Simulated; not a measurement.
# From PBEsol to G0W0: MoS2/WS2 (heterobilayer), part 2 of 2

Wanted: the fundamental gap of MoS2/WS2 (heterobilayer) with a many-body correction, and what it costs.

PBEsol, then G0W0 on it, plane waves, PAW. Known limits of the many-body steps: not at the basis limit; coarse mesh for a sheet; no spin-orbit coupling.

So far. Step 2 (Bands along the symmetry lines): The gap is indirect, with the least direct gap 0.62 eV higher.

**3. One-shot GW**

Now the one-shot GW correction: screening in the RPA, then the self-energy of the levels asked for.

This step: G0W0 on PBEsol, plane waves, PAW.

File input.yaml:

```yaml
crystal:
  lattice:
    - [3.1163843718, 0.0, 0.0]
    - [-1.5581921859, 2.6988680339, 0.0]
    - [0.0, 0.0, 41.2]
  atoms:
    - { symbol: Mo, position: [0.3333333333, 0.6666666667, 0.4284835154] }
    - { symbol: S, position: [0.6666666667, 0.3333333333, 0.4664004256] }
    - { symbol: S, position: [0.6666666667, 0.3333333333, 0.3905485319] }
    - { symbol: W, position: [0.6666666667, 0.3333333333, 0.5712424273] }
    - { symbol: S, position: [0.3333333333, 0.6666666667, 0.6094514681] }
    - { symbol: S, position: [0.3333333333, 0.6666666667, 0.5330469004] }
  periodic: [true, true, false]
kpoints:
  mp_grid: { grid: [9, 9, 1] }
hamiltonian:
  xc: pbesol
  pseudopotentials: { kind: paw, paw: { folder: "./paw" } }
scf:
  occupations: { method: fixed }
  convergence: { dr2_threshold: 1.0e-10 }
gw:
  n_empty_bands: 671
  ecut_chi: 90.0
  qp_bands: [v2, c2]
  qp_kpoints: band_edges
  screening: { model: contour_deformation }
```

Command:

```
> dft run input.yaml --threads 3 --pin off --max-ram 92160MiB --backend cuda --events-out ev --progress --plain --runs-dir out --devices 1 --max-vram 13GiB
```

Numbers of over 12 decimals in the logs are rounded to 6 here.

The program printed:

```text
[...]
GPUs: using 1 of 1 available (devices: 1).
[...]
GPU FFT provider: cuFFT
GPU libraries: cuBLAS 13.8.2, cuFFT 12.4.0, cuSOLVER 12.3.4
Crystal: 6 atoms, lattice volume = 346.521 Å³
Basis set: ecut = 420 eV, 6725 PW (Γ)
Bands: 32, of which v1, the nominal top of the filled ones, is band 26 counted from 1 (25 counted from 0)
Symmetry: 6 space group operations
[...]
k-points: 12 of 81 (time reversal used)
[...]
GPU buffer pool allocated for 165888 grid points (all kernels)
[...]
SCF iter   1: F=—  HF=-18702.020144 eV  |F-HF|=—  |Δ(HF+E_count)|=         —  Δρ=3.76e-2  dr2=6.77e0  ethr=3.10e-3  ⟨swp⟩=8.3  Hψ=2530  notcnv=0  defer=40
[...]
SCF iter  17: F=-18700.220520 eV  HF=-18700.220520 eV  |F-HF|=1.71e-10  |Δ(HF+E_count)|=  7.28e-12  Δρ=5.22e-8  dr2=3.73e-11  ethr=1.00e-12  ⟨swp⟩=13.8  Hψ=2529  notcnv=0
SCF 1 converged in 17 iterations: F = -18700.220520 eV  dr2 = 3.73e-11
[...]
NSCF: frozen V_eff on 12 k-points, pencils in batches of 32, up to order 128
the band table was solved once the SCF had ended and its energy, with any forces and stress, was formed, with the checks that follow a solve (2339 applications of the Hamiltonian). They found nothing against the state; the energy, forces and stress were not computed again (output.eigenvalues in the input reference)
[...]
NSCF: frozen V_eff on 12 k-points
WARN: eigensolver did not converge (k=0): 2 band(s) unlocked after 6 eigensolves, warm-restarted (20 sweeps on the last) at ethr=1.42e-11 eV (storage-precision floor; scheduled 1.00e-12 eV) (lowest unlocked band 700, counted from 0; max residual 2.13e-4 eV among the unlocked bands, 2.13e-4 eV over every band; other slots of this pass that fall short are told together in one closing line; warning suppressed until the next SCF loop or pass starts)
G₀W₀ screening: q 1/12
[... further progress lines ...]
[...]
SCF converged after 17 iterations
Free energy (F): -18700.220520 eV
[...]
Internal energy: -18700.220520 eV  (E = F + TS)
E sigma→0 (E₀):  -18700.220520 eV
Fermi energy:    -5.239922 eV
[...]
--- Band table (eV; the first three rows and the last of 12) ---
  k-point 0: bands = [... 22 lower, -7.2436, -7.2436, -6.2355, -5.2399, -2.9896, -2.9896, -2.7684, -2.7684, ... 2 higher]
  k-point 1: bands = [... 22 lower, -7.2082, -6.8005, -6.2578, -5.5922, -3.1960, -3.1485, -2.9889, -2.9427, ... 2 higher]
  k-point 2: bands = [... 22 lower, -7.4690, -7.0089, -6.6017, -6.4971, -3.7639, -3.3774, -3.2893, -3.0042, ... 2 higher]
  k-point 11: bands = [... 22 lower, -8.0956, -8.0918, -5.9677, -5.7250, -4.0224, -3.6654, -3.2101, -2.2881, ... 2 higher]
--- G₀W₀: contour deformation, 7 samples at zero and on the imaginary axis and 2 off it, 81 q-points, 671 empty bands' worth ---
  eigenvalues of the whole cell's RPA ε∞ on this k-mesh (on a slab, of 1 + 4πα/V) = 1.2450, 4.9376, 4.9376; static W/v taken at q = 0 is 0.377538
  band pass: the eigensolver left bands unlocked in 1 slot; of largest residual, k=0: 1 band unlocked, the lowest band 701 (counted from 1), max residual 1.27e-4 eV over all its bands; `*` marks the rows of those k-points, and any row can be off: every row's sums read bands of every k-point
  gw.qp_kpoints: band_edges: 10 of 12 stored k-points solved, in 1 pass; an edge of the gap read off the rows below is read off those points alone
    valence top: of the k-points left out ik 8 came nearest to being solved in a further pass, in band 25 (counted from 1, as in the quasiparticle table): it holds the edge there only if its correction is more favourable than any solved in that band by at least 1.026 eV; those differ by 0.212 eV
    conduction bottom: of the k-points left out ik 4 came nearest to being solved in a further pass, in band 27 (counted from 1, as in the quasiparticle table): it holds the edge there only if its correction is more favourable than any solved in that band by at least 0.579 eV; those differ by 0.184 eV
    ik  band        ε_KS         Σx   Σc(E_QP)       V_xc       Z   E_QP_lin       E_QP  E_QP is
     0    25     -6.2355   -18.4666     1.0227   -17.3284  0.7368    -6.3512    -6.3509  root *
     0    26     -5.2399   -19.2612     0.6396   -18.5362  0.7461    -5.3254    -5.3253  root *
     0    27     -2.9896   -13.7184    -4.1179   -18.4632  0.7348    -2.3533    -2.3627  root *
     0    28     -2.9896   -13.7184    -4.1179   -18.4632  0.7348    -2.3533    -2.3627  root *
     1    25     -6.2578   -18.7464     1.0525   -17.5888  0.7364    -6.3632    -6.3630  root
     1    26     -5.5922   -19.2344     0.8159   -18.3197  0.7448    -5.6910    -5.6908  root
     1    27     -3.1960   -13.5651    -4.0893   -18.2665  0.7327    -2.5745    -2.5839  root
     1    28     -3.1485   -13.8453    -4.0857   -18.5292  0.7362    -2.5415    -2.5503  root
     2    25     -6.6017   -19.1890     1.1999   -17.9224  0.7316    -6.6685    -6.6684  root
     2    26     -6.4971   -19.1464     1.1678   -17.8618  0.7391    -6.6141    -6.6139  root
     2    27     -3.7639   -13.4151    -3.8389   -17.8059  0.7422    -3.2057    -3.2120  root
     2    28     -3.3774   -14.3820    -3.9540   -18.9374  0.7293    -2.7671    -2.7760  root
     3    25     -7.1183   -18.6282     1.4720   -16.9987  0.7317    -7.2764    -7.2758  root
     3    26     -6.8988   -19.0051     1.3702   -17.5372  0.7327    -6.9967    -6.9964  root
     3    27     -3.5703   -14.1282    -4.1464   -18.9031  0.7344    -2.9326    -2.9420  root
     3    28     -3.5534   -15.3943    -4.1781   -20.2762  0.7267    -2.8373    -2.8495  root
     5    25     -6.4323   -19.2470     1.1519   -18.0219  0.7327    -6.5056    -6.5054  root
     5    26     -6.2159   -19.2282     1.0786   -18.0332  0.7414    -6.3326    -6.3324  root
     5    27     -3.7668   -13.4014    -3.7250   -17.6588  0.7431    -3.2288    -3.2344  root
     5    28     -3.4140   -13.6449    -4.0747   -18.3580  0.7426    -2.7666    -2.7757  root
     6    25     -6.7810   -19.7135     1.3257   -18.3668  0.7257    -6.8020    -6.8020  root
     6    26     -6.6906   -19.5357     1.3127   -18.0838  0.7393    -6.8304    -6.8299  root
     6    27     -4.0701   -13.5551    -3.7065   -17.8241  0.7464    -3.5017    -3.5077  root
     6    28     -3.5207   -13.8712    -3.9374   -18.3976  0.7434    -2.9242    -2.9317  root
     7    25     -6.5965   -19.0538     1.3143   -17.6167  0.7374    -6.7197    -6.7194  root
     7    26     -6.5115   -19.2408     1.2618   -17.8494  0.7406    -6.6414    -6.6411  root
     7    27     -3.6930   -14.5906    -4.0422   -19.2814  0.7360    -3.0350    -3.0444  root
     7    28     -3.1794   -15.4469    -4.3950   -20.5312  0.7282    -2.4771    -2.4901  root
     9    25     -6.6187   -19.5903     1.1540   -18.4391  0.7291    -6.6159    -6.6159  root
     9    26     -6.5130   -19.3492     1.1730   -18.0426  0.7422    -6.6469    -6.6467  root
     9    27     -3.9438   -13.7502    -3.7366   -18.0545  0.7464    -3.3700    -3.3762  root
     9    28     -3.2985   -13.7672    -3.9544   -18.2960  0.7431    -2.7165    -2.7241  root
    10    25     -6.2747   -18.9371     0.7878   -18.1386  0.7376    -6.2854    -6.2854  root
    10    26     -6.0955   -19.0094     0.7647   -18.1696  0.7456    -6.1706    -6.1705  root
    10    27     -3.6959   -15.8288    -3.9891   -20.5139  0.7287    -2.9887    -2.9999  root
    10    28     -3.2104   -15.3046    -3.9725   -19.8676  0.7442    -2.6122    -2.6200  root
    11    25     -5.9677   -19.0157     0.4593   -18.6105  0.7381    -5.9137    -5.9137  root
    11    26     -5.7250   -18.9259     0.4523   -18.4142  0.7499    -5.7844    -5.7843  root
    11    27     -4.0224   -16.1741    -3.7886   -20.6788  0.7324    -3.2960    -3.3065  root
    11    28     -3.6654   -15.8514    -3.6902   -20.1356  0.7522    -3.0651    -3.0714  root
```

Wall time 1.7 min (1 × NVIDIA H100 80GB HBM3 (shared by 6 runs) with 3 threads of AMD EPYC 7R13 (Zen 3), shared host); peak memory 3.2 GiB; 2.2 min of CPU time.

Numbers from this step:

```
bands summed                                 : 697
plane waves in the screening matrix          : 717
q-points in the mesh                         : 81
G0W0 gap on the mesh                         : 1.818 eV
k of the valence top                         : 0, 0, 0
k of the conduction bottom                   : 0.1111, 0.2222, 0
starting gap on the mesh                     : 1.170 eV
Z at the valence top                         : 0.7461
Z at the conduction bottom                   : 0.7464
least direct G0W0 gap on the computed points : 2.478 eV
```

The gap on the mesh goes from 1.17 eV to 1.82 eV, a correction of +0.65 eV. Between the two edge states, bare exchange in place of the xc potential would open the gap by 4.99 eV, and correlation takes back 4.35 eV. The start differs from the 1.08 eV found before because this mesh misses an edge.

Limits: finite bands, cutoff and mesh; coarse mesh for a sheet; no spin-orbit coupling. v1 is the top filled band, c1 the lowest empty one. The levels before and after the correction (eV, zero at the valence-band top of each column):

|  | conduction bottom | valence top |
| --- | --- | --- |
| Kohn-Sham | 1.17 | 0.00 |
| G0W0 | 1.82 | 0.00 |

```csv
,level,occupation,energy (eV)
Kohn-Sham,Γ v2,2,-0.996
Kohn-Sham,Γ v1,2,0.000
Kohn-Sham,Γ c1-c2,0,2.250
Kohn-Sham,(0.111 0.222 0) v2,2,-1.541
Kohn-Sham,(0.111 0.222 0) v1,2,-1.451
Kohn-Sham,(0.111 0.222 0) c1,0,1.170
Kohn-Sham,(0.111 0.222 0) c2,0,1.719
G0W0,Γ v2,2,-1.026
G0W0,Γ v1,2,0.000
G0W0,Γ c1-c2,0,2.963
G0W0,(0.111 0.222 0) v2,2,-1.477
G0W0,(0.111 0.222 0) v1,2,-1.505
G0W0,(0.111 0.222 0) c1,0,1.818
G0W0,(0.111 0.222 0) c2,0,2.394
```

How the two edges are built up, in eV (the quasiparticle level is the starting level plus Σx plus Σc less Vxc):

```csv
run,edge,start,Σx,Σc,Vxc,Z,QP
G0W0,valence top,-5.24,-19.26,0.64,-18.54,0.75,-5.33
G0W0,conduction bottom,-4.07,-13.56,-3.71,-17.82,0.75,-3.51
```

The mesh misses an edge: the PBEsol gap is 1.17 eV on it and 1.08 eV over path and its own mesh together. Taking the shift of +0.65 eV as rigid gives 1.73 eV for the zone.

**4. Spin-orbit coupling**

Spin-orbit coupling can split or shift the edges; a non-collinear run measures by how much.

This step: DFT, PBEsol with spin-orbit coupling, plane waves, PAW.

Changes to input.yaml since step 3:

```diff
@@ -15,13 +15,23 @@
   mp_grid: { grid: [9, 9, 1] }
+  band_path:
+    path:
+      - [0.0, 0.0, 0.0]
+      - [0.5, 0.0, 0.0]
+      - [0.3333333333, 0.3333333333, 0.0]
+      - [0.1666666667, 0.1666666667, 0.0]
+    npoints: 1
 hamiltonian:
   xc: pbesol
-  pseudopotentials: { kind: paw, paw: { folder: "./paw" } }
+  pseudopotentials: { kind: paw_fr, paw: { folder: "./paw" } }
 scf:
-  occupations: { method: fixed }
-  convergence: { dr2_threshold: 1.0e-10 }
-gw:
-  n_empty_bands: 671
-  ecut_chi: 90.0
-  qp_bands: [v2, c2]
-  qp_kpoints: band_edges
-  screening: { model: contour_deformation }
+  occupations: { method: fermi_dirac, width: 0.02 }
+  n_extra_bands: 12
+magnetization:
+  noncollinear: true
+  spin_orbit: true
+output:
+  eigenvalues: true
+  write_density: true
+  write_potential: true
+  elf: true
+  volumetric_format: npy
```

The program printed:

```text
[...]
GPUs: using 1 of 1 available (devices: 1).
[...]
non-collinear run that drives no moment, with spin-orbit: no starting moment large enough to seed its density (crystal.atoms[].spin), no starting occupations that ask for one, no magnetisation constraint and no magnetic field, so the semilocal B_xc is pinned to zero
[...]
GPU FFT provider: cuFFT
GPU libraries: cuBLAS 13.8.2, cuFFT 12.4.0, cuSOLVER 12.3.4
Crystal: 6 atoms, lattice volume = 346.521 Å³
Basis set: ecut = 420 eV, 6725 PW (Γ)
Bands: 64, of which v1, the nominal top of the filled ones, is band 52 counted from 1 (51 counted from 0)
Symmetry: 6 space group operations + 6 with time reversal
[...]
k-points: 12 of 81 (time reversal used)
Projection manifold: j_resolved (fully-relativistic pseudo-atomic orbitals)
[...]
GPU buffer pool allocated for 165888 grid points (all kernels)
[...]
SCF iter   1: F=—  HF=-18727.342518 eV  |F-HF|=—  |Δ(HF+E_count)|=         —  Δρ=3.78e-2  dr2=6.86e0  dr2_m=0.00e0 (ungated)  ethr=3.10e-3  |M|=0.00e0 ∫|m|=0.00e0 μB  |m|>n=0.0e0 m-floor=0.0e0 τ_xc=0.0e0  β_m=0.30  ⟨swp⟩=13.2  Hψ=6341  notcnv=0
[...]
spin=Noncollinear: Resta preconditioning applied to the charge; magnetization (m_x, m_y, m_z) channels mix plain (no charge-response kernel on spin).
SCF iter   2: F=—  HF=-18725.916515 eV  |F-HF|=—  |Δ(HF+E_count)|=    1.43e0  Δρ=1.71e-2  dr2=1.28e0  dr2_m=0.00e0 (ungated)  ethr=3.10e-3  |M|=0.00e0 ∫|m|=0.00e0 μB  |m|>n=0.0e0 m-floor=0.0e0 τ_xc=0.0e0  β_m=0.35  ⟨swp⟩=4.2  Hψ=1797  notcnv=0  defer=68
[...]
SCF iter  12: F=-18725.512393 eV  HF=-18725.512393 eV  |F-HF|=5.15e-8  |Δ(HF+E_count)|=   2.44e-7  Δρ=3.13e-6  dr2=9.30e-8  dr2_m=0.00e0 (ungated)  ethr=1.92e-10  |M|=0.00e0 ∫|m|=0.00e0 μB  |m|>n=0.0e0 m-floor=0.0e0 τ_xc=0.0e0  ⟨swp⟩=17.8  Hψ=5385  notcnv=0
SCF 1 converged in 12 iterations: F = -18725.512393 eV  dr2 = 9.30e-8
[...]
concurrent solve slots: 2 of 3 are kept, ahead of what memory takes: no pass of the eigensolver takes more rounds on 2
[...]
SCF converged after 12 iterations
Magnetization: |M| = 0.0000 μB,  M = (+0.0000, +0.0000, +0.0000) μB
Absolute magnetization: 0.0000 μB (∫|m|)
  site 0: m = (+0.0000, +0.0000, +0.0000) μB, |m| = 0.0000 μB  (R = 0.98 Å)
  site 1: m = (+0.0000, +0.0000, +0.0000) μB, |m| = 0.0000 μB  (R = 0.98 Å)
  site 2: m = (+0.0000, +0.0000, +0.0000) μB, |m| = 0.0000 μB  (R = 0.98 Å)
  site 3: m = (+0.0000, +0.0000, +0.0000) μB, |m| = 0.0000 μB  (R = 0.99 Å)
  site 4: m = (+0.0000, +0.0000, +0.0000) μB, |m| = 0.0000 μB  (R = 0.99 Å)
  site 5: m = (+0.0000, +0.0000, +0.0000) μB, |m| = 0.0000 μB  (R = 0.99 Å)
Free energy (F): -18725.512393 eV
[...]
Internal energy: -18725.512393 eV  (E = F + TS)
E sigma→0 (E₀):  -18725.512393 eV
Fermi energy:    -4.681277 eV
[...]
--- Band table (eV; the first three rows and the last of 12) ---
  k-point 0: bands = [... 48 lower, -6.2132, -6.2132, -5.2276, -5.2276, -3.0300, -3.0300, -2.9543, -2.9543, ... 8 higher]
  k-point 1: bands = [... 48 lower, -6.2450, -6.2383, -5.5852, -5.5778, -3.2192, -3.1957, -3.1554, -3.1434, ... 8 higher]
  k-point 2: bands = [... 48 lower, -6.5945, -6.5911, -6.4819, -6.4775, -3.7841, -3.7610, -3.3931, -3.3765, ... 8 higher]
  k-point 11: bands = [... 48 lower, -6.0213, -5.9973, -5.8152, -5.5350, -4.0253, -4.0239, -3.7315, -3.6704, ... 8 higher]
```

It took 20 s on 1 × NVIDIA H100 80GB HBM3 (shared by 6 runs) with 3 threads; peak memory 1.2 GiB; 8.2 s of CPU time.

This step gave:

| Quantity | Value |
| --- | --- |
| gap | 1.039 eV |
| valence top at | Γ |
| conduction bottom at | k = (0.167, 0.167, 0.000) |
| least direct gap | 1.510 eV |
| cell height | 41.20 Å |
| thickness between outer atoms | 9.019 Å |
| ionisation potential (top face) | 5.201 eV |
| electron affinity (top face) | 4.162 eV |

The gap stands −0.04 eV against PBEsol.

With spin-orbit coupling the PBEsol gap goes from 1.080 eV to 1.039 eV, a change of −0.041 eV, read at the same corners and edge points and on the mesh. Added to the G0W0 gap, 1.728 eV (1.818 eV on the mesh, less 0.090 eV for edges off it), it gives 1.687 eV.

**5. What came out**

| Quantity | Value |
| --- | --- |
| PBEsol gap | 1.08 eV, indirect |
| G0W0 gap on the mesh | 1.82 eV, from k = Γ to k = (0.111, 0.222, 0.000) |
| G0W0 gap over the zone (rigid shift) | 1.73 eV |
| with the spin-orbit change | 1.69 eV |
| GW settings | 9×9×1 mesh, 671 empty bands, screening to 90 eV |
| known limits | not at the basis limit; coarse mesh for a sheet |

In words: G0W0 changes the gap by +0.65 eV, from 1.17 eV to 1.82 eV on the mesh: the valence edge shifts by −0.09 eV and the conduction edge by +0.56 eV on the run's own scale; in a sheet such absolute shifts are far from their band limit. Z is 0.75 and 0.75 at the edges, as usual for well-defined quasiparticles. The GW step took 1.7 min, about 5.8 times the 17 s of the PBEsol step. The run is at finite bands, cutoff and mesh; with a second rung (304 bands and 50 eV gave 1.76 eV, 697 bands and 90 eV 1.82 eV), a line in one over the bands estimates the limit at 1.86 eV on this mesh. The mesh in the plane is coarse for a sheet; gap and any exciton binding can still move on denser ones.

[Paths, hosts, dates, memory and timing lines, banners, echoed tables and standing remarks are left out of the program output.]

[Logs are printed without paths, hosts, clocks, repeated set-up lines and the standing remarks that a program may print on its own settings, such as how far it seeks lower states.]

[Runs of the session that timed out or met a known fault of the program may be left out.]

[Cells called generated may have been cut or substituted from an entry of the Crystallography Open Database or the Materials Project.]

[Hosts, paths, dates, database ids (printed as entryN), source tags and the programs' standing remarks are cut or masked in the printed files.]
